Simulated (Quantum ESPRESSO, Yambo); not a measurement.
# ZrSeS (1T monolayer (Janus)): G0W0 with Yambo, start to end, part 2 of 3

Aim: the G0W0 gap of ZrSeS (1T monolayer (Janus)) on PBE with spin-orbit coupling, step by step.

Quantum ESPRESSO 7.5 and Yambo 5.3.0; PBE and many-body steps on it, plane waves. Known limits of the many-body steps: not at the basis limit; exchange with frozen shells missing.

So far. Step 2 (Ground state): The gap is indirect, with the least direct gap 0.49 eV higher. Step 3 (Bands along the symmetry lines): The gap is 0.644 eV, −0.018 eV from the run before at this level.

## Step 4: Empty states on the mesh, 6×6×1 mesh, 92 bands

Level of this step: DFT, PBE with spin-orbit coupling, plane waves, norm-conserving pseudopotentials (Quantum ESPRESSO).

The sums over transitions need many empty states on a uniform mesh; this step solves for them.

File pw.in:

```
&control
  calculation = 'nscf'
  prefix = 'x'
  outdir = 'o'
  pseudo_dir = 'pseudo'
/
&system
  ibrav = 0
  nat = 3
  ntyp = 3
  ecutwfc = 78.0
  nbnd = 92
  force_symmorphic = .true.
  noncolin = .true.
  lspinorb = .true.
/
&electrons
  conv_thr = 1e-9
  electron_maxstep = 80
  diago_full_acc = .true.
  diago_thr_init = 5e-6
/
ATOMIC_SPECIES
  Zr 91.224 Zr.upf
  S 32.06 S.upf
  Se 78.971 Se.upf
CELL_PARAMETERS angstrom
  3.7479511334 0.0000000002 0.0000000000
  -1.8739755668 3.2458208936 0.0000000000
  0.0000000000 0.0000000000 16.0000000000
ATOMIC_POSITIONS crystal
  Zr 0.0000000000 0.0000000000 0.5051880381
  S 0.3333333333 0.6666666667 0.5917511271
  Se 0.6666666667 0.3333333333 0.4030608348
K_POINTS automatic
  6 6 1 0 0 0
```

Launch:

```
OMP_NUM_THREADS=1 mpirun -n 4 pw.x -nk 4 -in pw.in > pw.out
```

Output:

```text
[banner, memory and clock lines left out]
Program PWSCF v.7.5 starts

     Atomic positions and unit cell read from directory:
     o/x.save/

     Message from routine setup:
     using ibrav=0 with symmetry is DISCOURAGED, use correct ibrav instead

     G-vector sticks info

     bravais-lattice index     =            0
     lattice parameter (alat)  =       7.0826  a.u.
     unit-cell volume          =    1313.5151 (a.u.)^3
     number of atoms/cell      =            3
     number of atomic types    =            3
     number of electrons       =        34.00
     number of Kohn-Sham states=           92
     kinetic-energy cutoff     =      78.0000  Ry
     charge density cutoff     =     312.0000  Ry
     Exchange-correlation= PBE
                           (   1   4   3   4   0   0   0)
     Non magnetic calculation with spin-orbit

     celldm(1)=   7.082601  celldm(2)=   0.000000  celldm(3)=   0.000000
     celldm(4)=   0.000000  celldm(5)=   0.000000  celldm(6)=   0.000000

     crystal axes: (cart. coord. in units of alat)
               a(1) = (   1.000000   0.000000   0.000000 )
               a(2) = (  -0.500000   0.866025   0.000000 )
               a(3) = (   0.000000   0.000000   4.268999 )

     reciprocal axes: (cart. coord. in units 2 pi/alat)
               b(1) = (  1.000000  0.577350 -0.000000 )
               b(2) = ( -0.000000  1.154701  0.000000 )
               b(3) = (  0.000000 -0.000000  0.234247 )
     Pseudo is Norm-conserving + core correction, Zval = 12.0
     Generated using ONCVPSP code by D. R. Hamann
     Using radial grid of 1622 points, 10 beta functions with:
     Pseudo is Norm-conserving + core correction, Zval =  6.0
     Generated using ONCVPSP code by D. R. Hamann
     Using radial grid of 1146 points, 10 beta functions with:
     Pseudo is Norm-conserving + core correction, Zval = 16.0
     Generated using ONCVPSP code by D. R. Hamann
     Using radial grid of 1214 points, 10 beta functions with:
     Zr               12.00    91.22400     Zr( 1.00)
     S                 6.00    32.06000     S ( 1.00)
     Se               16.00    78.97100     Se( 1.00)

      6 Sym. Ops. (no inversion) found

   Cartesian axes

     site n.     atom                  positions (alat units)
         1        Zr     tau(   1) = (   0.0000000   0.0000000   2.1566473  )
         2        S      tau(   2) = (  -0.0000000   0.5773503   2.5261850  )
         3        Se     tau(   3) = (   0.5000000   0.2886751   1.7206663  )

     number of k points=     7
                       cart. coord. in units 2pi/alat
        k(    1) = (   0.0000000   0.0000000   0.0000000), wk =   0.0277778
        k(    2) = (  -0.0000000   0.1924501   0.0000000), wk =   0.1666667
        k(    3) = (  -0.0000000   0.3849002   0.0000000), wk =   0.1666667
        k(    4) = (   0.0000000  -0.5773503   0.0000000), wk =   0.0833333
        k(    5) = (   0.1666667   0.2886751   0.0000000), wk =   0.1666667
        k(    6) = (   0.1666667   0.4811252   0.0000000), wk =   0.3333333
        k(    7) = (   0.3333333   0.5773503   0.0000000), wk =   0.0555556

     Dense  grid:   122137 G-vectors     FFT dimensions: (  40,  40, 180)

     The potential is recalculated from file :
     o/x.save/charge-density

     Starting wfcs are   46 randomized atomic wfcs +   46 random wfcs

     Band Structure Calculation

     End of band structure calculation

          k = 0.0000 0.0000 0.0000 ( 15169 PWs)   bands (ev):

   -49.9183 -49.9183 -47.7315 -47.7315 -47.7176 -47.7176 -46.8404 -46.8404
   -46.8305 -46.8305 -46.8212 -46.8212 -29.0987 -29.0987 -27.3731 -27.3731
   -27.2881 -27.2881 -13.3955 -13.3955 -12.3930 -12.3930  -4.5966  -4.5966
[...]
17.6074  17.6074  18.2262  18.2262

          k =-0.0000 0.1925 0.0000 ( 15229 PWs)   bands (ev):

[...]
16.8130  16.8175  17.0668  17.0698

          k =-0.0000 0.3849 0.0000 ( 15259 PWs)   bands (ev):

[...]
12.1725  12.1836  12.8741  12.8789  13.4593  13.4602  13.7938  13.7968
    14.2184  14.2191  14.7236  14.7252  15.1689  15.1696  15.6309  15.6322
    15.9952  15.9957  16.0273  16.0290

          k = 0.0000-0.5774 0.0000 ( 15304 PWs)   bands (ev):

     [... further k-points ...]

     highest occupied, lowest unoccupied level (ev):    -0.5109    0.1336

     XML data file, pseudopotentials, collected wavefunctions
```

Wall time 51 s (4 MPI ranks of Arm Neoverse V2, shared host); peak memory 1.4 GiB; 3.4 min of CPU time.

Numbers from this step:

| Quantity | Value |
| --- | --- |
| gap | 0.6445 eV |
| k of the valence top | 0, 0, 0 |
| k of the conduction bottom | 0, -0.5, 0 |
| least direct gap | 1.148 eV |
| k points computed | 7 |
| lowest point of the top converged band, above the valence top | 15.43 eV |

On this mesh the gap is 0.644 eV.

## Step 5: Conversion and set-up

This step: Yambo 5.3.0; conversion and set-up on PBE with spin-orbit coupling, plane waves, norm-conserving pseudopotentials.

The states are converted to the many-body program's format and the q mesh is built.

Launch:

```
(cd o/x.save; p2y > p2y.log; mv SAVE ../..); yambo > setup.log
```

Output:

```text
 Yambo, version 5.3.0

 [02] CORE Variables Setup
 =========================

  [02.01] Unit cells
  ==================

  Cell kind             :  HCP
  Atoms in the cell     :  Zr  S  Se
  number of Zr atoms    :  1
  number of S  atoms    :  1
  number of Se atoms    :  1

  List of atomic masses
  Mass of Zr    :  91.22400
  Mass of S     :  32.06000
  Mass of Se    :  78.97100

  List of atomic coordinates    : [cc]
  Zr1       :   0.00000   0.00000  15.27467  order 1
  S1       : -0.48011E-09   4.0891       17.892      order 2
  Se1       :   3.54130   2.04457  12.18679  order 3

  Alat factors          :   7.08260   6.13371  30.23562 [a.u.]
  Direct lattice volume :   1313.52    [a.u.]
  Direct lattice vectors:  A[ 1 ]  A[ 2 ]  A[ 3 ]
   A[ 1 ]:   1.0000      0.61618E-10   0.0000      [iru]
    7.0826      0.37795E-09   0.0000      [cc]
   A[ 2 ]: -0.500000  1.000000  0.000000  [iru]
  -3.541301  6.133713  0.000000  [cc]
   A[ 3 ]:  0.000000  0.000000  1.000000  [iru]
    0.00000   0.00000  30.23562  [cc]

  Recip. lattice volume :  0.188845 [a.u.]
  Recip. lattice vectors:  B[ 1 ]  B[ 2 ]  B[ 3 ]
   B[ 1 ]:  1.000000  0.500000  0.000000  [iku]
   0.887130  0.512185 -0.000000  [cc]
   B[ 2 ]: -0.61618E-10   1.0000       0.0000      [iku]
  -0.54663E-10   1.0244       0.0000      [cc]
   B[ 3 ]:  0.000000  0.000000  1.000000  [iku]
   0.000000 -0.000000  0.207807  [cc]

  [02.02] Symmetries
  ==================

  Inversion symmetry    : yes
  Spatial inversion     : no
  Inversion index       :   7
  K-space Time-reversal : yes
  Magnetic symmetries   : no
  Time-reversal derived K-space symmetries:   7  12
  Group table correct   : yes
  Symmetries units      :  [cc]

   [S  1]:   1.0000      0.24124E-26   0.0000     -0.71342E-16   1.0000       0.0000       0.0000       0.0000       1.0000
   [S  2]: -0.500000  0.866025  0.000000 -0.866025 -0.500000  0.000000  0.000000  0.000000  1.000000
   [S  3]: -0.500000 -0.866025  0.000000  0.866025 -0.500000  0.000000  0.000000  0.000000  1.000000
   [S  4]:  -1.0000     -0.10672E-09   0.0000     -0.61618E-10   1.0000       0.0000       0.0000       0.0000       1.0000
   [S  5]:  0.500000  0.866025  0.000000  0.866025 -0.500000  0.000000  0.000000  0.000000  1.000000
   [S  6]:  0.500000 -0.866025  0.000000 -0.866025 -0.500000  0.000000  0.000000  0.000000  1.000000
   [S* 7]:  -1.0000     -0.24124E-26  -0.0000      0.71342E-16  -1.0000      -0.0000      -0.0000      -0.0000      -1.0000
   [S* 8]:  0.500000 -0.866025 -0.000000  0.866025  0.500000 -0.000000 -0.000000 -0.000000 -1.000000
   [S* 9]:  0.500000  0.866025 -0.000000 -0.866025  0.500000 -0.000000 -0.000000 -0.000000 -1.000000
   [S*10]:   1.0000      0.10672E-09  -0.0000      0.61618E-10  -1.0000      -0.0000      -0.0000      -0.0000      -1.0000
   [S*11]: -0.500000 -0.866025 -0.000000 -0.866025  0.500000 -0.000000 -0.000000 -0.000000 -1.000000
[...]
K/Q-points units:
  rlu = crystal or reduced units; cc = cartesian coordinates; iku = interal k-units

  K [1]          [rlu]:  0.000000  0.000000  0.000000
         WF components:  15169
  K [2]          [rlu]:  0.16801E-26  0.16667       0.0000
         WF components:  15229
  K [3]          [rlu]:  0.21162E-28  0.33333       0.0000
         WF components:  15259
  K [4]          [rlu]:  0.13014E-27 -0.50000       0.0000
         WF components:  15304
  K [5]          [rlu]:  0.166667  0.166667  0.000000
         WF components:  15290
  K [6]          [rlu]:  0.166667  0.333333  0.000000
         WF components:  15303
  K [7]          [rlu]:  0.333333  0.333333  0.000000
         WF components:  15264

  [02.05] Energies & Occupations
  ==============================

  [X] === General ===
  [X] Electronic Temperature                        :  0.000000  0.000000 [eV K]
  [X] Bosonic    Temperature                        :  0.000000  0.000000 [eV K]
  [X] Finite Temperature mode                       : no
  [X] El. density                                   :  0.17468E+24 [cm-3]
  [X] Fermi Level                                   : -0.510872 [eV]

  [X] === Gaps and Widths ===
  [X] Conduction Band Min                           :  0.644475 [eV]
  [X] Valence Band Max                              :  0.000000 [eV]
  [X] Filled Bands                                  :   34
  [X] Empty Bands                                   :   35   92
  [X] Direct Gap                                    :  1.148071 [eV]
  [X] Direct Gap localized at k                     :  1
  [X] Indirect Gap                                  :  0.644475 [eV]
  [X] Indirect Gap between kpts                     :   1   4
  [X] Last valence band width                       :  1.933355 [eV]
  [X] 1st conduction band width                     :  1.201947 [eV]

  E @ K [1]:  [eV]
  -49.40745 -49.40745 -47.22062 -47.22062 -47.20670 -47.20670 -46.32956 -46.32956
[...]
occ @ K [1]
[...]
E @ K [2]:  [eV]
[...]
occ @ K [2]
[...]
E @ K [3]:  [eV]
[...]
occ @ K [3]
[...]
E @ K [4]:  [eV]
[...]
occ @ K [4]
[...]
E @ K [5]:  [eV]
[...]
occ @ K [5]
[...]
E @ K [6]:  [eV]
[...]
occ @ K [6]
[...]
E @ K [7]:  [eV]
[...]
occ @ K [7]
[...]
0.000000  0.000000  0.000000  0.000000  0.000000  0.000000  0.000000  0.000000
   0.000000  0.000000  0.000000  0.000000  0.000000  0.000000  0.000000  0.000000

 [03] Transferred momenta grid and indexing
 ==========================================

 IBZ Q-points                                      :   7
 BZ  Q-points                                      :   36

 K/Q-points units:
 rlu = crystal or reduced units; cc = cartesian coordinates; iku = interal k-units

 Q [1]          [rlu]:  0.000000  0.000000  0.000000
 Q [2]          [rlu]: -0.13730E-16  0.16667       0.0000
 Q [3]          [rlu]: -0.27460E-16  0.33333       0.0000
 Q [4]          [rlu]:  0.41190E-16 -0.50000       0.0000
 Q [5]          [rlu]:  0.166667  0.166667  0.000000
 Q [6]          [rlu]:  0.166667  0.333333  0.000000
 Q [7]          [rlu]:  0.333333  0.333333  0.000000

  [03.01] X indexes
  =================

   [03.01.01] Sigma indexes
   ========================

 [06] Game Over & Game summary
```

(Continued in part 3 of 3.)

[Paths, hosts, dates, memory and timing lines, banners, echoed tables and standing remarks are left out of the program output.]

[Logs are printed without paths, hosts, clocks, repeated set-up lines and the standing remarks that a program may print on its own settings, such as how far it seeks lower states.]

[Runs of the session that timed out or met a known fault of the program may be left out.]

[Hosts, paths, dates, database ids (printed as entryN), source tags and the programs' standing remarks are cut or masked in the printed files.]
